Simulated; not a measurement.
# ScBr3 (model cell, started as ReO3 type): following an unstable mode, part 2 of 2

Which phase does ScBr3 (model cell, started as ReO3 type) fall into along its unstable mode, and how much energy does it gain?

DFT PBE, scalar-relativistic, plane waves, PAW.

So far, highest frequency on the path or at a solved wavevector (cm⁻¹): step 2 (response at finite wavevector) 280. Also lowest frequency on the path (cm⁻¹): step 2 -33.2.

The structure was built from a prototype and need not be the compound's stable phase.

### Step 6. Relaxing from the distorted cell

Starting from the lowest point found, all atoms and the cell are let go, so that strain and other modes of the same symmetry can join in.

File input.yaml:

```yaml
crystal:
  lattice:
    - [5.3026677819, 5.3026677819, 0.0]
    - [5.3026677819, 0.0, 5.3026677819]
    - [5.3026677819, 0.0, -5.3026677819]
  atoms:
    - { symbol: Sc, position: [0.0, 0.5, 0.5] }
    - { symbol: Sc, position: [0.0, 0.0, 0.0] }
    - { symbol: Br, position: [0.0, 0.2099952245, 0.2900047755] }
    - { symbol: Br, position: [0.0, 0.7900047755, 0.7099952245] }
    - { symbol: Br, position: [0.5, 0.2099952245, 0.2900047755] }
    - { symbol: Br, position: [0.5, 0.7900047755, 0.7099952245] }
    - { symbol: Br, position: [-0.0800095511, 0.3300095511, 0.8300095511] }
    - { symbol: Br, position: [0.0800095511, 0.6699904489, 0.1699904489] }
kpoints:
  mp_grid: { grid: [6, 6, 6] }
hamiltonian:
  xc: pbe
scf:
  occupations: { method: fixed }
output:
  forces: true
  stress: true
  eigenvalues: true
  write_density: true
  write_potential: true
  elf: true
  volumetric_format: npy
relax:
  adjacent_minimum: "off"
  f_tol: 0.002
  max_steps: 120
  cell: { stress_tol: 0.03 }
```

Started as:

```bash
dft run input.yaml --threads 4 --pin off --max-ram 7168MiB --backend cpu --events-out ev --progress --plain --runs-dir out
```

Numbers of over 12 decimals in the logs are rounded to 6 here.

The log of the run:

```text
[...]
Crystal: 8 atoms, lattice volume = 298.204 Å³
Basis set: ecut = 420 eV, 5817 PW (Γ), exchange–correlation on 108×108×108 points (8 copies of the dense FFT grid, shifted against one another)
Bands: 40, of which v1, the nominal top of the filled ones, is band 32 counted from 1 (31 counted from 0)
Symmetry: 8 space group operations
[...]
k-points: 46 of 216
[...]
SCF iter   1: F=—  HF=-20983.467039 eV  |F-HF|=—  |Δ(HF+E_count)|=         —  Δρ=1.84e-3  dr2=2.10e-2  ethr=1.77e-3  ⟨swp⟩=5.0  Hψ=6881  notcnv=0  defer=178
[...]
SCF iter   7: F=-20983.466352 eV  HF=-20983.466352 eV  |F-HF|=5.08e-9  |Δ(HF+E_count)|=   5.20e-8  Δρ=1.40e-6  dr2=1.19e-8  ethr=1.56e-10  ⟨swp⟩=16.5  Hψ=15032  notcnv=0
SCF 1 converged in 7 iterations: F = -20983.466352 eV  dr2 = 1.19e-8
[...]
relax step   1: F+E_penalty+E_count = -20983.46635230 eV  Δ(F+E_penalty+E_count) = +0.000e0 eV  max|allowed force component| = 4.006e-2 eV/Å  Δτ_max = 0.0000 Å  P = -1.447 GPa  Ω = 298.204 Å³  (7 SCF iters, dr2 threshold 1.00e-7 eV, accepted)
Crystal: 8 atoms, lattice volume = 278.062 Å³
Basis set: ecut = 420 eV, 5433 PW (Γ), exchange–correlation on 108×108×108 points (8 copies of the dense FFT grid, shifted against one another)
[...]
iter 1 solved again at ethr=2.72e-4 eV; its pass at ethr=3.10e-3 eV (dr2=1.74e-1 eV) is discarded
[...]
SCF iter   7: F=-20983.609883 eV  HF=-20983.609883 eV  |F-HF|=2.13e-7  |Δ(HF+E_count)|=   1.37e-6  Δρ=4.96e-6  dr2=1.28e-7  ethr=1.25e-9  ⟨swp⟩=17.1  Hψ=17648  notcnv=0
SCF 2 converged in 7 iterations: F = -20983.609883 eV  dr2 = 1.28e-7
relax step   2: F+E_penalty+E_count = -20983.60988314 eV  Δ(F+E_penalty+E_count) = -1.435e-1 eV  max|allowed force component| = 1.062e-1 eV/Å  Δτ_max = 0.1083 Å  P = +0.082 GPa  Ω = 278.062 Å³  energy of the carried Pulay correction = +1.326e-3 eV  (7 SCF iters, dr2 threshold 8.00e-7 eV, accepted)
Crystal: 8 atoms, lattice volume = 270.981 Å³
Basis set: ecut = 420 eV, 5261 PW (Γ), exchange–correlation on 108×108×108 points (8 copies of the dense FFT grid, shifted against one another)
[...]
SCF iter   6: F=-20983.686507 eV  HF=-20983.686506 eV  |F-HF|=3.55e-7  |Δ(HF+E_count)|=   4.53e-6  Δρ=6.97e-6  dr2=2.61e-7  ethr=1.10e-9  ⟨swp⟩=18.6  Hψ=18688  notcnv=0
SCF 3 converged in 6 iterations: F = -20983.686507 eV  dr2 = 2.61e-7
relax step   3: F+E_penalty+E_count = -20983.68650651 eV  Δ(F+E_penalty+E_count) = -7.662e-2 eV  max|allowed force component| = 7.069e-2 eV/Å  Δτ_max = 0.1951 Å  P = -0.158 GPa  Ω = 270.981 Å³  energy of the carried Pulay correction = +1.817e-3 eV  (6 SCF iters, dr2 threshold 7.05e-7 eV, accepted)
[...]
relax step   4: F+E_penalty+E_count = -20983.66058891 eV  Δ(F+E_penalty+E_count) = +2.592e-2 eV  max|allowed force component| = 2.909e-1 eV/Å  Δτ_max = 0.1936 Å  P = -0.232 GPa  Ω = 262.047 Å³  energy of the carried Pulay correction = +2.457e-3 eV  (6 SCF iters, dr2 threshold 4.53e-7 eV, rejected (line search))
[...]
relax step   5: F+E_penalty+E_count = -20983.71437851 eV  Δ(F+E_penalty+E_count) = -2.787e-2 eV  max|allowed force component| = 2.689e-2 eV/Å  Δτ_max = 0.0968 Å  P = -0.063 GPa  Ω = 264.982 Å³  energy of the carried Pulay correction = +2.244e-3 eV  (10 SCF iters, accepted)
[...]
relax step   6: F+E_penalty+E_count = -20983.71675544 eV  Δ(F+E_penalty+E_count) = -2.377e-3 eV  max|allowed force component| = 2.363e-3 eV/Å  Δτ_max = 0.0289 Å  P = -0.001 GPa  Ω = 262.808 Å³  energy of the carried Pulay correction = +2.401e-3 eV  (6 SCF iters, dr2 threshold 4.52e-8 eV, accepted)
[...]
relax step   7: F+E_penalty+E_count = -20983.71678648 eV  Δ(F+E_penalty+E_count) = -3.104e-5 eV  max|allowed force component| = 1.345e-3 eV/Å  Δτ_max = 0.0050 Å  P = -0.006 GPa  Ω = 262.635 Å³  energy of the carried Pulay correction = +2.414e-3 eV  (7 SCF iters, accepted)
Basis set: ecut = 420 eV, 5115 PW (Γ), exchange–correlation on 100×96×96 points (8 copies of the dense FFT grid, shifted against one another)
[...]
SCF iter   6: F=-20983.714096 eV  HF=-20983.714096 eV  |F-HF|=0.00e0  |Δ(HF+E_count)|=  5.09e-11  Δρ=3.11e-8  dr2=4.38e-12  ethr=1.00e-12  ⟨swp⟩=13.5  Hψ=11587  notcnv=0
SCF 8 converged in 6 iterations: F = -20983.714096 eV  dr2 = 4.38e-12
relax step   8: F+E_penalty+E_count = -20983.71409623 eV  Δ(F+E_penalty+E_count) = +2.690e-3 eV  max|allowed force component| = 1.294e-3 eV/Å  Δτ_max = 0.0000 Å  P = -0.005 GPa  Ω = 262.635 Å³  stress off target by 1.15e-2 GPa  SCF on the basis re-selected at this cell (its energy is not comparable with the rows above)  (6 SCF iters)
basis re-selected at this cell: Δ(F+E_penalty+E_count) = +2.690e-3 eV, ΔP = +0.001 GPa vs the last step (what re-selecting the basis moved, of the pressure what is left beyond the Pulay correction that the steps carried, after the strain that the cell walked since its last selection, with what the two solves' SCF thresholds leave and, on support functions, any second-order correction that the steps lacked; it is no measure of the basis error at this ecutwfc). The dense FFT grid was sized anew with the basis: this SCF ran on 50×48×48 points, the steps before it on 54×54×54, so part of this shift can come from that change (see relax.cell in the input reference). [rest of the remark cut]
SCF converged after 6 iterations
Free energy (F): -20983.714096 eV
[...]
Internal energy: -20983.714096 eV  (E = F + TS)
E sigma→0 (E₀):  -20983.714096 eV
Fermi energy:    2.147876 eV
[...]
--- Forces (eV/Å), atoms counted from 1 ---
  atom   1  Sc     0.00000000    -0.00000000     0.00000000
  atom   2  Sc     0.00000000     0.00000000     0.00000000
  atom   3  Br     0.00000000     0.00000000    -0.00022133
  atom   4  Br     0.00000000     0.00000000     0.00022133
  atom   5  Br     0.00000000     0.00000000    -0.00022133
  atom   6  Br     0.00000000     0.00000000     0.00022133
  atom   7  Br    -0.00129356     0.00129356     0.00000000
  atom   8  Br     0.00129356    -0.00129356     0.00000000
  max |Σ_I F_I| component: 2.17e-19 eV/Å
--- Stress (GPa, compression-positive) ---
       -0.002124      -0.000624       0.000000
       -0.000624      -0.002124       0.000000
        0.000000       0.000000      -0.011476
  P = ⅓ Tr σ = -0.0052 GPa (-0.052 kbar)
--- Band table (eV; the first three rows and the last of 46) ---
  k-point 0: bands = [... 28 lower, 1.6377, 1.8454, 1.9505, 2.0866, 4.2703, 4.3505, 4.4635, 4.6952, ... 4 higher]
  k-point 1: bands = [... 28 lower, 1.6877, 1.7568, 1.7994, 2.0940, 4.3627, 4.4547, 4.5411, 4.8117, ... 4 higher]
  k-point 2: bands = [... 28 lower, 1.6112, 1.6321, 1.8064, 1.9933, 4.5902, 4.6691, 4.7271, 5.0077, ... 4 higher]
  k-point 45: bands = [... 28 lower, 1.3948, 1.4544, 1.5528, 1.7009, 4.5180, 4.7123, 4.8337, 4.9027, ... 4 higher]
--- Relaxed structure (7 steps of the walk, 6 accepted, 1 SCFs on fresh bases) ---
  F+E_penalty+E_count = -20983.71409623 eV   max|allowed force component| = 1.294e-3 eV/Å   (the final SCF, on the basis selected at the relaxed cell)
  cell:  # Å, volume = 262.6350 Å³
    - [5.284087, 5.284087, 0.0]
    - [5.122095, 0.161992, 5.010279]
    - [5.122095, 0.161992, -5.010279]
  atoms:
    - { symbol: Sc, position: [0.0, 0.5, 0.5] }
    - { symbol: Sc, position: [3.271416478132147e-19, 3.2714164781321457e-19, 0] }
    - { symbol: Br, position: [0.0, 0.180710, 0.319290] }
    - { symbol: Br, position: [0.0, 0.819290, 0.680710] }
    - { symbol: Br, position: [0.5, 0.180710, 0.319290] }
    - { symbol: Br, position: [0.500000, 0.819290, 0.680710] }
    - { symbol: Br, position: [-0.137880, 0.387880, 0.887880] }
    - { symbol: Br, position: [0.137880, 0.612120, 0.112120] }
```

It took 70 s on 4 threads of Arm Neoverse V2, shared host; peak memory 0.94 GiB; 4.6 min of CPU time.

The steps of the relaxation:

| step | energy less that of the first step (eV) | largest force component (eV/Å) | pressure (GPa) | volume (Å³) |
| --- | --- | --- | --- | --- |
| 1 | 0.0000 | 0.0401 | -1.45 | 298.20 |
| 2 | -0.1435 | 0.1062 | 0.08 | 278.06 |
| 3 | -0.2202 | 0.0707 | -0.16 | 270.98 |
| 4 | -0.1942 | 0.2909 | -0.23 | 262.05 |
| 5 | -0.2480 | 0.0269 | -0.06 | 264.98 |
| 6 | -0.2504 | 0.0024 | 0.00 | 262.81 |
| 7 | -0.2504 | 0.0013 | -0.01 | 262.63 |
| 8* | -0.2477 | 0.0013 | -0.01 | 262.63 |

Relaxation steps marked * repeat the geometry before them on a plane-wave basis chosen anew for their cell, so energy and pressure can jump there. Relaxation step 4 was tried and not accepted.

The run keeps the 8 symmetry operations that it works with, so distortions that break them were not tested.

| conventional cell, symmetrised | before | after | change |
| --- | --- | --- | --- |
| a (Å) | 7.499 | 7.473 | -0.4 % |
| b (Å) | 10.605 | 10.021 | -5.5 % |
| c (Å) | 7.499 | 7.015 | -6.5 % |
| volume (Å³/atom) | 37.28 | 32.83 | -11.9 % |

The atoms that moved most (Å, as changes of fractional coordinates times the final cell):

| atom | dx | dy | dz | length |
| --- | --- | --- | --- | --- |
| Br7 | 0.287 | -0.287 | 0.000 | 0.406 |
| Br8 | -0.287 | 0.287 | 0.000 | 0.406 |
| Br4 | 0.000 | 0.000 | 0.293 | 0.293 |
| Br3 | 0.000 | 0.000 | -0.293 | 0.293 |
| Br5 | 0.000 | 0.000 | -0.293 | 0.293 |
| Br6 | 0.000 | 0.000 | 0.293 | 0.293 |

Numbers from this step:

```
pressure          : -0.005241 GPa
gap on the k-mesh : 2.118 eV
volume per atom   : 32.83 Å³
```

ELF in the bc plane of the conventional cell at fractional x = 0.000, with atoms of Sc and Br within 0.2 Å of it. It is the smooth field of the valence electrons, not physical close to the nuclei.

Ten even steps from '_' (0.00) to '@' (0.89), each cell a mean:
```
==##++--%%@@%%%%@@@@++--##**==##==..--##%%%%##++..::##**
##++::==@@%%--::**@@##::==####++..__..::====--..____--##
::....++@@##..__--@@%%--__..::..______________________..
____..++%%%%++--##@@##--________________________________
______==##@@@@@@@@%%**::________________________________
______..++%%@@@@@@##--__________________________________
________::++####**==..__________________________________
__________..----::..____________________________________
________________________________________________________
________________________________________________________
________________________________________....____________
____________________________________..--++++==::________
__________________________________..==##%%%%%%++::______
__________________________________::**@@@@@@@@%%==..____
________________________________..==%%@@%%##@@@@**::____
________________________________..**@@##::..++@@##--____
==::______........______..====::..++@@##..__==@@##::..==
####--__::==****++--....++######----%%@@**++%%@@**::++##
::##++..++%%@@@@%%##::--##==::##++::##@@@@@@@@%%==--##==
```
Columns run along b (10.0 Å), rows up along c (7.0 Å), edges of the conventional cell, whose origin can differ from the input's. Atoms in or near the plane, at fractional coordinates: Sc at (0.50, 0.00), Sc at (0.00, 0.00), Br at (0.75, 0.14), Br at (0.25, 0.86).

Valence density in the bc plane of the conventional cell at fractional x = 0.000, with atoms of Sc and Br within 0.2 Å of it. It is the smooth field of the valence electrons, not physical close to the nuclei.

Values in e/Å³, 10 rows by 16 columns, each cell a mean:
```
4.0 0.7 0.5 1.0 0.9 0.7 0.4 3.1 4.0 0.6 0.1 0.2 0.2 0.1 0.3 3.1
0.2 0.1 0.6 0.9 0.7 0.8 0.2 0.2 0.2 0.1 0.0 0.0 0.0 0.0 0.1 0.2
0.0 0.0 0.2 0.7 0.7 0.3 0.1 0.0 0.1 0.1 0.0 0.0 0.0 0.0 0.1 0.1
0.0 0.0 0.0 0.1 0.1 0.0 0.0 0.0 0.0 0.0 0.0 0.0 0.0 0.0 0.0 0.0
0.0 0.0 0.0 0.0 0.0 0.0 0.0 0.0 0.0 0.0 0.0 0.0 0.0 0.0 0.0 0.0
0.0 0.0 0.0 0.0 0.0 0.0 0.0 0.0 0.0 0.0 0.0 0.0 0.0 0.0 0.0 0.0
0.0 0.0 0.0 0.0 0.0 0.0 0.0 0.0 0.0 0.0 0.1 0.1 0.2 0.1 0.0 0.0
0.1 0.1 0.0 0.0 0.0 0.0 0.1 0.1 0.1 0.1 0.3 0.8 0.9 0.4 0.1 0.0
0.6 0.1 0.0 0.0 0.0 0.0 0.1 0.4 0.6 0.2 0.6 0.8 0.6 0.8 0.2 0.4
5.2 0.9 0.2 0.3 0.3 0.2 0.4 4.1 5.2 1.0 0.4 0.9 0.9 0.5 0.5 4.1
```
Columns run along b (10.0 Å), rows up along c (7.0 Å), edges of the conventional cell, whose origin can differ from the input's. Atoms in or near the plane, at fractional coordinates: Sc at (0.50, 0.00), Sc at (0.00, 0.00), Br at (0.75, 0.14), Br at (0.25, 0.86).

Electrostatic potential energy in the bc plane of the conventional cell at fractional x = 0.000, with atoms of Sc and Br within 0.2 Å of it. With pseudopotentials it is smooth inside the atoms' cores, unlike the true potential.

Ten even steps from '_' (-65 eV) to '@' (9 eV), each cell a mean:
```
__::**%%%%##==--**%%%%##==____::**%%@@@@@@@@@@@@@@##==__
==++##%%%%--____..**%%%%**====++##%%@@@@@@@@@@@@@@%%**==
##%%%%@@##::______++%%@@%%####%%%%@@@@@@@@@@@@@@@@@@%%##
@@@@@@@@%%==____::##@@@@@@@@@@@@@@@@@@@@@@@@@@@@@@@@@@@@
@@@@@@@@@@%%++++##%%@@@@@@@@@@@@@@@@@@@@@@@@@@@@@@@@@@@@
@@@@@@@@@@@@@@@@@@@@@@@@@@@@@@@@@@@@@@@@@@@@@@@@@@@@@@@@
@@@@@@@@@@@@@@@@@@@@@@@@@@@@@@@@@@@@@@@@@@@@@@@@@@@@@@@@
@@@@@@@@@@@@@@@@@@@@@@@@@@@@@@@@@@@@@@@@@@@@@@@@@@@@@@@@
@@@@@@@@@@@@@@@@@@@@@@@@@@@@@@@@@@@@@@@@@@@@@@@@@@@@@@@@
@@@@@@@@@@@@@@@@@@@@@@@@@@@@@@@@@@@@@@@@@@@@@@@@@@@@@@@@
@@@@@@@@@@@@@@@@@@@@@@@@@@@@@@@@@@@@@@@@@@@@@@@@@@@@@@@@
@@@@@@@@@@@@@@@@@@@@@@@@@@@@@@@@@@@@@@@@@@@@@@@@@@@@@@@@
@@@@@@@@@@@@@@@@@@@@@@@@@@@@@@@@@@@@@@@@@@@@@@@@@@@@@@@@
@@@@@@@@@@@@@@@@@@@@@@@@@@@@@@@@@@@@@@@@%%%%%%@@@@@@@@@@
@@@@@@@@@@@@@@@@@@@@@@@@@@@@@@@@@@@@@@**--::==%%@@@@@@@@
%%%%@@@@@@@@@@@@@@@@@@@@%%%%%%%%@@@@%%--______**%%@@%%%%
**##%%@@@@@@@@@@@@@@@@%%##****##%%%%##::______++%%%%##**
::==##%%@@@@@@@@@@@@@@%%++::::==##%%%%++..__--##%%%%++::
__..**%%@@@@%%%%@@@@%%##==____..**%%@@%%##**##%%%%##==__
```
Columns run along b (10.0 Å; values clipped at the 3rd and 97th percentile), rows up along c (7.0 Å), edges of the conventional cell, whose origin can differ from the input's. Atoms in or near the plane, at fractional coordinates: Sc at (0.50, 0.00), Sc at (0.00, 0.00), Br at (0.75, 0.14), Br at (0.25, 0.86).

The distorted start has space group Imma; the relaxation ends in Imma.

### Step 7. The new phase in its own primitive cell

The relaxed structure is symmetrised, reduced to its primitive cell and relaxed tightly, as its phonons need.

File input.yaml:

```yaml
crystal:
  lattice:
    - [-3.7364137241, 5.0102788752, 3.507322328]
    - [3.7364137241, -5.0102788752, 3.507322328]
    - [3.7364137241, 5.0102788752, -3.507322328]
  atoms:
    - { symbol: Sc, position: [0.5, 0.0, 0.5] }
    - { symbol: Sc, position: [0.0, 0.0, 0.0] }
    - { symbol: Br, position: [0.3192899688, 0.0, 0.8192899688] }
    - { symbol: Br, position: [0.6807100312, 0.0, 0.1807100312] }
    - { symbol: Br, position: [0.3192899688, 0.5, 0.3192899688] }
    - { symbol: Br, position: [0.6807100312, 0.5, 0.6807100312] }
    - { symbol: Br, position: [0.8878798351, 0.1378798351, 0.75] }
    - { symbol: Br, position: [0.1121201649, 0.8621201649, 0.25] }
kpoints:
  mp_grid: { grid: [6, 6, 6] }
hamiltonian:
  xc: pbe
scf:
  occupations: { method: fixed }
output:
  forces: true
  stress: true
  eigenvalues: true
relax:
  adjacent_minimum: "off"
  f_tol: 0.001
  max_steps: 60
  cell: { stress_tol: 0.01 }
```

The log of the run:

```text
[...]
Crystal: 8 atoms, lattice volume = 262.635 Å³
Basis set: ecut = 420 eV, 5115 PW (Γ), exchange–correlation on 96×96×96 points (8 copies of the dense FFT grid, shifted against one another)
Bands: 40, of which v1, the nominal top of the filled ones, is band 32 counted from 1 (31 counted from 0)
Symmetry: 8 space group operations
[...]
k-points: 46 of 216
[...]
- [3.736201, 5.009853, -3.507506]
  atoms:
    - { symbol: Sc, position: [0.5, 0, 0.5] }
    - { symbol: Sc, position: [0, 0, 0] }
    - { symbol: Br, position: [0.319295, 0.0, 0.819295] }
    - { symbol: Br, position: [0.680705, -2.7755575615628914e-17, 0.180705] }
    - { symbol: Br, position: [0.319295, 0.5, 0.319295] }
    - { symbol: Br, position: [0.680705, 0.5, 0.680705] }
    - { symbol: Br, position: [0.887798, 0.137798, 0.750000] }
    - { symbol: Br, position: [0.112202, 0.862202, 0.25] }
[key lines of the parts left out:]
SCF converged after 5 iterations
Free energy (F): -20983.714098 eV
Fermi energy:    2.148817 eV
P = ⅓ Tr σ = 0.0004 GPa (0.004 kbar)
```

Elapsed: 26 s, on 4 threads; peak memory 0.84 GiB.

Little changed from the start: no atom moved by 0.005 Å and no cell edge by 0.1 %.

Numbers from this step:

```yaml
pressure: 3.68e-4 GPa
direct_gap_on_mesh: 2.130 eV
```

The largest force component left is 0.16 meV/Å and the pressure is 0.000 GPa, within the tolerances set. The cell now holds 32.83 Å³/atom.

### Step 8. The phases reached

The phases reached along the modes that were followed are set side by side.

Energies are those of the first relaxation, on the mesh of the frozen mode; space group, volume and gap are those of the last relaxation. Phases, by row:

| mode frozen in | space group | energy from parent (meV/atom) | volume (Å³/atom) | gap on mesh (eV) | lowest zone-centre optical mode (cm⁻¹) | largest shift (Å) |
| --- | --- | --- | --- | --- | --- | --- |
| parent | Pm-3m | 0 | 37.27 | 1.904 | – | – |
| q = (0, -0.5, -0.5), 33i cm⁻¹ | P4/mbm | -27.73 | 34.79 | 1.974 | 43.1 | 0.729 |
| q = (-0.5, -0.5, -0.5), 33i cm⁻¹ | I4/mcm | -27.67 | 34.8 | 2.067 | -28.2 | 0.728 |
| q = (-0.5, -0.5, -0.5), 33i cm⁻¹ | R-3c | -68.97 | 30.36 | 2.396 | – | 0.992 |
| q = (-0.5, -0.5, -0.5), 33i cm⁻¹ | Imma | -46.94 | 32.83 | 2.118 | – | 0.967 |

### Step 9. Outcome

```yaml
unstable_mode_of_the_parent: q = (-0.5, -0.5, -0.5), 33i cm⁻¹
depth_at_the_lowest_point_sampled: 16.0 meV/atom
largest_atomic_shift_at_that_point: 0.6 Å
space_group_reached_within_0p01_a: Imma
energy_gained_over_the_parent_first_relaxation_on_the_mesh_of_the_frozen_mode: 46.9 meV/atom
volume_per_atom_phase_reached: 32.8 Å³
gap_on_the_k_mesh_phase_reached: 2.12 eV
```

What this shows: Along this mode the structure falls into Imma, 46.9 meV/atom below the parent. At the parent's cell the well is 15.97 meV/atom deep on the steps tried, with its lowest point at a shift of 0.6 Å. That is the last step tried, so the steps alone don't bracket the bottom of the well. Relaxing atoms and cell changes the gain by +30.97 meV/atom against the lowest step (energies at zero smearing). Most of the total comes from this relaxation. The modes of the phase reached were not computed on this path. Of the 4 patterns followed to their end from this parent, this one ends 22.0 meV/atom above the lowest, R-3c. Each path keeps the symmetry of its pattern, so a lower phase may lie along a pattern not tried. The starting cell was built on a prototype and not taken from a measurement, so the phase need not exist.

[Logs are printed without paths, hosts, clocks, repeated set-up lines and the standing remarks that a program may print on its own settings, such as how far it seeks lower states.]

[Hosts, paths, dates, database ids (printed as entryN), source tags and the programs' standing remarks are cut or masked in the printed files.]
